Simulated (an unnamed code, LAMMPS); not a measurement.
# A ladder of settings on liquid Na(Br,F) at 1100 K (72 atoms), part 2 of 4

Aim: see how far forces, energy, pressure and gap of liquid Na(Br,F) at 1100 K (72 atoms) move when the settings change, and what each change costs. A setting counts as converged where the r.m.s. difference of forces stays under 1 % of the r.m.s. force.

unnamed code; Kohn-Sham DFT, PBE, PAW (set soft_2), plane waves.

The cell: 36 Na, 18 Br and 18 F. The starting topology of bonds comes from the classical model. The ion parameters were fitted for water, not for melts. Only the Γ point is sampled in the main run, in a cell whose shortest periodic width is 12 Å.

So far. Step 4 (Functional LDA): Forces differ from the reference by 71 meV/Å r.m.s., 22 % of their size; the pressure by -2.0 GPa and the gap by -0.27 eV.

**5. Functional HSE06**

HSE06 mixes in a quarter of exact exchange at short range, which counters self-interaction, at a higher cost.

This step: Kohn-Sham DFT, HSE06, PAW (set soft_2), plane waves (unnamed code).

Contents of input.yaml:

```yaml
crystal:
  lattice:
    - [12.4798, 0.0, 0.0]
    - [0.0, 12.4798, 0.0]
    - [0.0, 0.0, 12.4798]
  atoms:
    [... the 72 atom lines of step 3 ...]
kpoints:
  mp_grid: { grid: [1, 1, 1] }
hamiltonian:
  xc: hse06
scf:
  occupations: { method: fermi_dirac, width: 0.05 }
output:
  forces: true
  stress: true
  populations: true
  dos:
    method: { smearing: { sigma: 0.08 } }
    de: 0.1
    projected: { site_lists: { Br: [Br], F: [F], Na: [Na] } }
  eigenvalues: true
```

Command:

```sh
$ dft run input.yaml --threads 8 --pin off --max-ram 15872MiB --backend cpu --events-out ev --progress --plain --runs-dir out
```

Output:

```text
Warning: output.stress: scf.convergence.dr2_threshold = 1e-7 eV (the SCF's general default) is looser than the 1.6e-9 eV advised for a printed stress (1e-10 eV for each atom of the cell: 72, of which 16 are counted). What an SCF threshold leaves in a stress goes as its square root, and in the free energy as the threshold itself, and one threshold admits the most on a small cell: [...]
Warning: output.stress: scf.exx.energy_threshold = 1e-6 eV is looser than the 1.6e-7 eV advised for a stress under a hybrid functional (1e-8 eV for each atom of the cell: 72, of which 16 are counted). Every SCF of the exchange loop can meet its threshold on dr2 while the loop round them stops early: [...]
[...]
Crystal: 72 atoms, lattice volume = 1943.672 Å³
Basis set: ecut = 420 eV, 37993 PW (Γ), exchange–correlation on 180×180×180 points (8 copies of the dense FFT grid, shifted against one another)
Bands: 360, of which v1, the nominal top of the filled ones, is band 288 counted from 1 (287 counted from 0)
Symmetry: 1 space group operations
[...]
k-points: 1
[...]
SCF iter   1: F=—  HF=-118247.729417 eV  |F-HF|=—  |Δ(HF+E_count)|=         —  Δρ=1.24e-3  dr2=6.91e-2  ethr=1.77e-3  ⟨swp⟩=13.0  Hψ=1697  notcnv=0
[...]
SCF iter   4: F=-118247.755388 eV  HF=-118247.755127 eV  |F-HF|=2.61e-4  |Δ(HF+E_count)|=   5.30e-4  Δρ=1.38e-4  dr2=3.06e-4  ethr=3.59e-7  ⟨swp⟩=4.0  Hψ=771  notcnv=0
SCF 1 stopped early in 4 iterations: F = -118247.755388 eV  dr2 = 3.06e-4
[...]
Exchange kernel: α = 0.2500, screened, ω = 0.2079 Å⁻¹, Wigner–Seitz truncation, v(0) = 990.9394 eV·Å³, q-mesh 1×1×1, nearest image of the exchange supercell L = 12.48 Å, pair-density grid 60×60×60, without the augmentation charges, whose exchange is taken in its separable form (sized by the pseudopotential files, 81×81×81 at the most)
Frozen-core exchange: fock
SCF iter   1: F=—  HF=-118285.530906 eV  |F-HF|=—  |Δ(HF+E_count)|=         —  Δρ=6.29e-3  dr2=7.76e-1  ethr=5.31e-7  ⟨swp⟩=14.0  Hψ=1918  notcnv=0
[...]
SCF iter   6: F=—  HF=-118285.343175 eV  |F-HF|=—  |Δ(HF+E_count)|=   5.86e-3  Δρ=4.18e-4  dr2=2.25e-3  ethr=1.21e-8  ⟨swp⟩=5.0  Hψ=1117  notcnv=0
SCF iter   7: F=-118285.342471 eV  HF=-118285.342479 eV  |F-HF|=7.84e-6  |Δ(HF+E_count)|=   6.96e-4  Δρ=3.10e-5  dr2=2.65e-5  ethr=1.21e-8  ⟨swp⟩=5.0  Hψ=904  notcnv=0
SCF 2 stopped early in 7 iterations: F = -118285.342471 eV  dr2 = 2.65e-5
  Residual-converged pass: ⟨swp⟩=4.0  Hψ=1011  notcnv=0  max |occ|·‖R‖ = 5.2e-6 eV (tolerance 6.7e-6 eV)  dr2=2.67e-5  dr2_onsite=8.39e-7  max |Δocc| = 0.0e0
hybrid outer 1: dexx = +1.195e-1 eV, tail = 2.17e-4 eV
[...]
Frozen-core exchange: fock
SCF iter   1: F=—  HF=-118285.342587 eV  |F-HF|=—  |Δ(HF+E_count)|=         —  Δρ=6.88e-5  dr2=5.57e-5  ethr=1.88e-7  ⟨swp⟩=17.0  Hψ=995  notcnv=0
[...]
SCF iter   5: F=-118285.342571 eV  HF=-118285.342571 eV  |F-HF|=7.39e-9  |Δ(HF+E_count)|=   1.29e-8  Δρ=1.02e-6  dr2=1.15e-8  ethr=5.92e-12  ⟨swp⟩=6.0  Hψ=830  notcnv=0  defer=4
SCF 3 converged in 5 iterations: F = -118285.342571 eV  dr2 = 1.15e-8
[...]
hybrid outer 2: dexx = +3.859e-6 eV, tail = 6.86e-8 eV, Δε = 2.91e-3 eV (about 5.65e-5 eV left of the loop's levels), ΔF = 5.48e-3 eV/Å (tail 4.35e-4)
hybrid SCF converged: 2 outer / 12 inner (+4 warm-up), last move |dexx| = 3.86e-6 eV, tail = 6.86e-8 eV
Stability not checked: this state was not tested for a lower state beside it, because the functional holds exact exchange (a hybrid, or Hartree-Fock), whose exchange loop this test does not read (fock_operator; see scf.lower_state_search)
Free energy (F): -118285.342571 eV
Frozen-core exchange: fock
[...]
Internal energy: -118285.342571 eV  (E = F + TS)
E sigma→0 (E₀):  -118285.342571 eV
Fermi energy:    1.321443 eV
[...]
Σ components = -118285.342571   (vs F -118285.342571, Δ=-1.46e-11)
--- Forces (eV/Å), atoms counted from 1 ---
  atom   1  Na    -0.28612474    -0.28868056    -0.11923002
  atom   2  Na    -0.29682006     0.15814246    -0.44064526
  atom   3  Na     0.02660661     0.27988393     0.03624876
  atom   4  Na     0.18486409    -0.23712185    -0.19180414
[...]
atom  72  F     -0.07752341     0.06519548    -0.06406044
  max |Σ_I F_I| component: 2.04e-4 eV/Å
--- Stress (GPa, compression-positive) ---
       -1.867544       0.556144      -0.456315
        0.556144      -2.155298       0.000695
       -0.456315       0.000695      -2.326072
  P = ⅓ Tr σ = -2.1163 GPa (-21.163 kbar)
--- Band table (eV) ---
[...]
--- Löwdin populations: 72 sites ---
  site symbol       q [e]
     0     Na      8.2282
     1     Na      8.2350
     2     Na      8.2296
[...]
71      F      7.7982
  spilling = 0.002772 (of n_electrons = 576.000000)
```

Elapsed: 4.6 min, on 8 threads of AMD EPYC 7R13 (Zen 3), shared host; peak memory 4.9 GiB; 34 min of CPU time.

The program notes that the exchange threshold is loose for the stress and the SCF threshold is loose for the stress.

Forces differ from the reference by 31 meV/Å r.m.s., 9.7 % of their size; the pressure by -0.46 GPa and the gap by +1.2 eV. It took 4.6 min and 16 cycles; the reference's time can't be set against it, since the two runs asked for unlike analyses.

The run gave:

```yaml
free_energy: -118285.3426 eV
free_energy_per_atom: -1642.8520 eV/atom
scf_cycles: 16
pressure: -2.116 GPa
r_m_s_force_component: 0.3352 eV/Å
longest_force: 1.196 eV/Å
fermi_energy: 1.321 eV
spacing_of_highest_filled_and_lowest_empty_level: 4.171 eV
spilling_of_the_projection: 0.002772
```

Length of the force by element and coordination:

| element | coordination | atoms | mean length of the force (eV/Å) | spread | least | most |
| --- | --- | --- | --- | --- | --- | --- |
| Br | all | 18 | 0.478 | 0.260 | 0.146 | 1.13 |
| Br | 4 | 1 | 0.211 | 0 | 0.211 | 0.211 |
| Br | 5 | 9 | 0.384 | 0.144 | 0.146 | 0.621 |
| Br | 6 | 7 | 0.626 | 0.320 | 0.250 | 1.13 |
| Br | 7 | 1 | 0.554 | 0 | 0.554 | 0.554 |
| F | all | 18 | 0.503 | 0.194 | 0.120 | 0.990 |
| F | 3 | 2 | 0.486 | 0.0146 | 0.472 | 0.501 |
| F | 4 | 12 | 0.517 | 0.232 | 0.120 | 0.990 |
| F | 5 | 4 | 0.467 | 0.0747 | 0.385 | 0.564 |
| Na | all | 36 | 0.570 | 0.236 | 0.0835 | 1.20 |
| Na | 3 | 1 | 0.765 | 0 | 0.765 | 0.765 |
| Na | 4 | 11 | 0.486 | 0.169 | 0.305 | 0.838 |
| Na | 5 | 19 | 0.580 | 0.239 | 0.0835 | 1.02 |
| Na | 6 | 5 | 0.680 | 0.294 | 0.374 | 1.20 |

Löwdin charges by element and coordination (they lack the spilled electrons, 0.022 e an atom on average):

| element | coordination | atoms | mean charge (e) | spread | least | most |
| --- | --- | --- | --- | --- | --- | --- |
| Br | all | 18 | -0.640 | 0.0122 | -0.662 | -0.619 |
| Br | 4 | 1 | -0.662 | 0 | -0.662 | -0.662 |
| Br | 5 | 9 | -0.64 | 0.0115 | -0.657 | -0.619 |
| Br | 6 | 7 | -0.639 | 0.0107 | -0.656 | -0.623 |
| Br | 7 | 1 | -0.626 | 0 | -0.626 | -0.626 |
| F | all | 18 | -0.795 | 0.004 | -0.803 | -0.789 |
| F | 3 | 2 | -0.803 | 1.0e-4 | -0.803 | -0.803 |
| F | 4 | 12 | -0.795 | 0.0027 | -0.799 | -0.789 |
| F | 5 | 4 | -0.791 | 0.0017 | -0.793 | -0.789 |
| Na | all | 36 | 0.762 | 0.0265 | 0.700 | 0.811 |
| Na | 3 | 1 | 0.751 | 0 | 0.751 | 0.751 |
| Na | 4 | 11 | 0.753 | 0.0298 | 0.700 | 0.809 |
| Na | 5 | 19 | 0.767 | 0.0224 | 0.723 | 0.809 |
| Na | 6 | 5 | 0.764 | 0.03 | 0.731 | 0.811 |

States in the cell by windows of 1 eV, zero at the Fermi level; the larger projections on atomic orbitals stand beside the total:

| from (eV) | to (eV) | total | Br p | F p | Na s |
| --- | --- | --- | --- | --- | --- |
| -10 | -6 | 0.0 | 0.0 | 0.0 | 0.0 |
| -6 | -5 | 16.2 | 0.4 | 15.1 | 0.5 |
| -5 | -4 | 65.4 | 8.9 | 53.7 | 2.1 |
| -4 | -3 | 93.5 | 56.5 | 33.8 | 2.3 |
| -3 | -2 | 40.6 | 37.4 | 2.5 | 0.5 |
| -2 | -1 | 0.3 | 0.3 | 0.0 | 0.0 |
| -1 | 2 | 0.0 | 0.0 | 0.0 | 0.0 |
| 2 | 3 | 2.0 | 0.0 | 0.0 | 1.6 |
| 3 | 4 | 10.8 | 0.7 | 0.2 | 8.1 |
| 4 | 5 | 23.1 | 1.1 | 0.4 | 15.2 |

The curve was stored every 0.10 eV, coarse against its broadening of 0.08 eV, so these counts are rough.

Between -26 and -10 eV lie 131 more states.

The stored curve holds about 347 of the 576 electrons; the rest, give or take the few that broadening carries across the Fermi level, lie in deeper levels below its range.

The levels nearest the highest filled one (over half full), pooled over k-points and spins:

| level less the highest filled one (eV) | occupation |
| --- | --- |
| -0.345 | 2 |
| -0.323 | 2 |
| -0.243 | 2 |
| -0.208 | 2 |
| -0.173 | 2 |
| 0 | 2 |
| 4.17 | 0 |
| 5.32 | 0 |
| 5.51 | 0 |
| 5.60 | 0 |
| 5.69 | 0 |
| 5.89 | 0 |

**6. Dispersion D4**

Semilocal functionals miss long-range dispersion, so a term for it is added. Such a term doesn't depend on the density, so the levels stay.

This step: Kohn-Sham DFT, PBE+D4, PAW (set soft_2), plane waves (unnamed code).

Changes to input.yaml since step 5:

```diff
@@ -10,3 +10,4 @@
 hamiltonian:
-  xc: hse06
+  xc: pbe
+  dispersion: d4
 scf:
@@ -18,3 +19,3 @@
   dos:
-    method: { smearing: { sigma: 0.08 } }
+    method: { smearing: { sigma: 0.1 } }
     de: 0.1
```

Output:

```text
[...]
Crystal: 72 atoms, lattice volume = 1943.672 Å³
Basis set: ecut = 420 eV, 37993 PW (Γ), exchange–correlation on 180×180×180 points (8 copies of the dense FFT grid, shifted against one another)
Bands: 360, of which v1, the nominal top of the filled ones, is band 288 counted from 1 (287 counted from 0)
Symmetry: 1 space group operations
[...]
k-points: 1
[...]
SCF iter   1: F=—  HF=-118252.233293 eV  |F-HF|=—  |Δ(HF+E_count)|=         —  Δρ=1.11e-3  dr2=5.04e-2  ethr=1.77e-3  ⟨swp⟩=6.0  Hψ=1413  notcnv=0  defer=48
[...]
SCF iter   8: F=—  HF=-118252.209976 eV  |F-HF|=—  |Δ(HF+E_count)|=   4.04e-7  Δρ=3.75e-6  dr2=2.23e-7  ethr=1.27e-9  ⟨swp⟩=2.0  Hψ=497  notcnv=0  defer=67
SCF iter   9: F=-118252.209976 eV  HF=-118252.209976 eV  |F-HF|=3.90e-8  |Δ(HF+E_count)|=   3.69e-7  Δρ=2.52e-6  dr2=8.28e-8  ethr=1.74e-11  ⟨swp⟩=14.0  Hψ=2083  notcnv=0
WARN: dispersion: an atom stands within reach of a switch of its C6 between two reference coordination numbers of its element: through that C6 alone, e_disp changes by 0.025 eV or more while the distances to its neighbours run over a stretch of 0.05 Å that contains this geometry (sites counted from 0 in the run's list of atoms or, [...]
SCF 1 converged in 9 iterations: F = -118252.209976 eV  dr2 = 8.28e-8
[...]
SCF converged after 9 iterations
Free energy (F): -118252.209976 eV
[...]
Internal energy: -118252.209976 eV  (E = F + TS)
E sigma→0 (E₀):  -118252.209976 eV
Fermi energy:    1.595585 eV
[...]
Σ components = -118252.209976   (vs F -118252.209976, Δ=0.00e0)
--- Forces (eV/Å), atoms counted from 1 ---
  atom   1  Na    -0.22406514    -0.27496448    -0.14901358
  atom   2  Na    -0.26460384     0.12436130    -0.43750534
  atom   3  Na     0.03982670     0.26935653     0.01772773
  atom   4  Na     0.16577426    -0.23707111    -0.18669291
[...]
atom  72  F     -0.05383634     0.06067565    -0.04811580
  max |Σ_I F_I| component: 3.10e-5 eV/Å
--- Stress (GPa, compression-positive) ---
       -1.816571       0.518475      -0.428927
        0.518475      -2.082901      -0.031321
       -0.428927      -0.031321      -2.302416
  P = ⅓ Tr σ = -2.0673 GPa (-20.673 kbar)
--- Band table (eV) ---
[...]
--- Löwdin populations: 72 sites ---
  site symbol       q [e]
     0     Na      8.2493
     1     Na      8.2608
     2     Na      8.2514
[...]
71      F      7.7722
  spilling = 0.003023 (of n_electrons = 576.000000)
```

The job ended after 17 s (8 threads; peak memory 2.3 GiB).

The program notes that the dispersion model switches parameters near this geometry.

Forces differ from the reference by 3.8 meV/Å r.m.s., 1.2 % of their size; the pressure by -0.41 GPa. The program warns that the dispersion model switches parameters near this geometry, so part of the change in forces and pressure may be an artefact.

**7. K-mesh 2×2×2**

A denser mesh tests the sampling of the Brillouin zone.

This step: Kohn-Sham DFT, PBE, PAW (set soft_2), plane waves (unnamed code).

input.yaml, the sections that differ from step 6:

```yaml
kpoints:
  mp_grid: { grid: [2, 2, 2] }
hamiltonian:
  xc: pbe
output:
  forces: true
  stress: true
  populations: true
  dos:
    method: { smearing: { sigma: 0.15 } }
    de: 0.1
    projected: { site_lists: { Br: [Br], F: [F], Na: [Na] } }
  eigenvalues: true
# crystal, scf: as in step 6
```

Output:

```text
[...]
Crystal: 72 atoms, lattice volume = 1943.672 Å³
Basis set: ecut = 420 eV, 37993 PW (Γ), exchange–correlation on 180×180×180 points (8 copies of the dense FFT grid, shifted against one another)
Bands: 360, of which v1, the nominal top of the filled ones, is band 288 counted from 1 (287 counted from 0)
Symmetry: 1 space group operations
[...]
k-points: 8
[...]
SCF iter   1: F=—  HF=-118247.914616 eV  |F-HF|=—  |Δ(HF+E_count)|=         —  Δρ=1.10e-3  dr2=5.06e-2  ethr=1.77e-3  ⟨swp⟩=6.0  Hψ=11295  notcnv=0  defer=366
[...]
SCF iter   8: F=—  HF=-118247.888358 eV  |F-HF|=—  |Δ(HF+E_count)|=   4.27e-7  Δρ=3.76e-6  dr2=2.25e-7  ethr=1.28e-9  ⟨swp⟩=2.0  Hψ=3520  notcnv=0  defer=514
SCF iter   9: F=-118247.888358 eV  HF=-118247.888358 eV  |F-HF|=3.91e-8  |Δ(HF+E_count)|=   3.69e-7  Δρ=2.54e-6  dr2=8.53e-8  ethr=1.74e-11  ⟨swp⟩=14.4  Hψ=16052  notcnv=0
SCF 1 converged in 9 iterations: F = -118247.888358 eV  dr2 = 8.53e-8
[...]
SCF converged after 9 iterations
Free energy (F): -118247.888358 eV
[...]
Internal energy: -118247.888358 eV  (E = F + TS)
E sigma→0 (E₀):  -118247.888358 eV
Fermi energy:    1.644707 eV
[...]
Σ components = -118247.888358   (vs F -118247.888358, Δ=0.00e0)
--- Forces (eV/Å), atoms counted from 1 ---
  atom   1  Na    -0.22293559    -0.27404193    -0.14761373
  atom   2  Na    -0.26715936     0.12740139    -0.43575819
  atom   3  Na     0.04045679     0.27013975     0.01738450
  atom   4  Na     0.16333814    -0.23832472    -0.18670541
[...]
atom  72  F     -0.04997587     0.05880387    -0.04750444
  max |Σ_I F_I| component: 2.31e-5 eV/Å
--- Stress (GPa, compression-positive) ---
       -1.415350       0.523329      -0.430754
        0.523329      -1.679403      -0.029987
       -0.430754      -0.029987      -1.900548
  P = ⅓ Tr σ = -1.6651 GPa (-16.651 kbar)
--- Band table (eV; the first three rows and the last of 8) ---
[...]
--- Löwdin populations: 72 sites ---
  site symbol       q [e]
     0     Na      8.2493
     1     Na      8.2629
     2     Na      8.2532
[...]
71      F      7.7718
  spilling = 0.003012 (of n_electrons = 576.000000)
```

Wall time 2.4 min (8 threads); peak memory 13 GiB; 18 min of CPU time.

The program notes that it cut back its work space to fit the memory limit.

Forces differ from the reference by 0.99 meV/Å r.m.s., 0.31 % of their size, within a tolerance of 1 %; the energy by -0.67 meV/atom. It took 2.4 min and 9 cycles; the reference's time can't be set against it, since the two runs asked for unlike analyses.

**8. Cutoff 350 eV**

The basis is cut, and this run measures the price in accuracy. It goes from 420 to 350 eV.

input.yaml, the sections that differ from step 7:

```yaml
kpoints:
  mp_grid: { grid: [1, 1, 1] }
output:
  forces: true
  stress: true
  populations: true
  dos:
    method: { smearing: { sigma: 0.08 } }
    de: 0.1
    projected: { site_lists: { Br: [Br], F: [F], Na: [Na] } }
  eigenvalues: true
basis:
  ecutwfc: "350 eV"
# crystal, hamiltonian, scf: as in step 7
```

Output:

```text
Warning: basis.ecutwfc = 350 eV is below the records' recommended 420 eV, and the density's cutoff is lower with it unless basis.ecutrho_ratio is high enough to keep the records' density cutoff: compare with a run at a higher cutoff
[...]
Crystal: 72 atoms, lattice volume = 1943.672 Å³
Basis set: ecut = 350 eV, 28887 PW (Γ), exchange–correlation on 160×160×160 points (8 copies of the dense FFT grid, shifted against one another)
Bands: 360, of which v1, the nominal top of the filled ones, is band 288 counted from 1 (287 counted from 0)
Symmetry: 1 space group operations
[...]
k-points: 1
[...]
SCF iter   1: F=—  HF=-118245.722943 eV  |F-HF|=—  |Δ(HF+E_count)|=         —  Δρ=3.20e-3  dr2=7.09e-2  ethr=1.77e-3  ⟨swp⟩=6.0  Hψ=1413  notcnv=0  defer=47
[...]
SCF iter   9: F=—  HF=-118245.710127 eV  |F-HF|=—  |Δ(HF+E_count)|=   6.67e-7  Δρ=3.19e-6  dr2=1.24e-7  ethr=1.74e-11  ⟨swp⟩=14.0  Hψ=1992  notcnv=0
SCF iter  10: F=-118245.710127 eV  HF=-118245.710127 eV  |F-HF|=4.12e-9  |Δ(HF+E_count)|=   8.08e-9  Δρ=1.37e-6  dr2=2.23e-8  ethr=1.74e-11  ⟨swp⟩=3.0  Hψ=939  notcnv=0
SCF 1 converged in 10 iterations: F = -118245.710127 eV  dr2 = 2.23e-8
[...]
SCF converged after 10 iterations
Free energy (F): -118245.710127 eV
[...]
Internal energy: -118245.710127 eV  (E = F + TS)
E sigma→0 (E₀):  -118245.710127 eV
Fermi energy:    1.594134 eV
[...]
Σ components = -118245.710127   (vs F -118245.710127, Δ=0.00e0)
--- Forces (eV/Å), atoms counted from 1 ---
  atom   1  Na    -0.22469935    -0.27517947    -0.14729080
  atom   2  Na    -0.26790548     0.12860189    -0.43604040
  atom   3  Na     0.04068288     0.27032307     0.01693272
  atom   4  Na     0.16447416    -0.23706824    -0.18764794
[...]
atom  72  F     -0.04985206     0.05808092    -0.04601332
  max |Σ_I F_I| component: 1.48e-4 eV/Å
--- Stress (GPa, compression-positive) ---
       -1.413745       0.525103      -0.430208
        0.525103      -1.677009      -0.031198
       -0.430208      -0.031198      -1.898578
  P = ⅓ Tr σ = -1.6631 GPa (-16.631 kbar)
--- Band table (eV) ---
[...]
--- Löwdin populations: 72 sites ---
  site symbol       q [e]
     0     Na      8.2487
     1     Na      8.2605
     2     Na      8.2510
[...]
71      F      7.7779
  spilling = 0.002885 (of n_electrons = 576.000000)
```

The job ended after 13 s (8 threads; peak memory 1.8 GiB).

The program notes that the cutoff lies under the one recommended for these potentials.

Forces differ from the reference by 1.0 meV/Å r.m.s., 0.33 % of their size, within a tolerance of 1 %; the energy by +30 meV/atom.

(Continued in part 3 of 4.)

[Logs are printed without paths, hosts, clocks, repeated set-up lines and the standing remarks that a program may print on its own settings, such as how far it seeks lower states.]

[Hosts, paths, dates, database ids (printed as entryN), source tags and the programs' standing remarks are cut or masked in the printed files.]
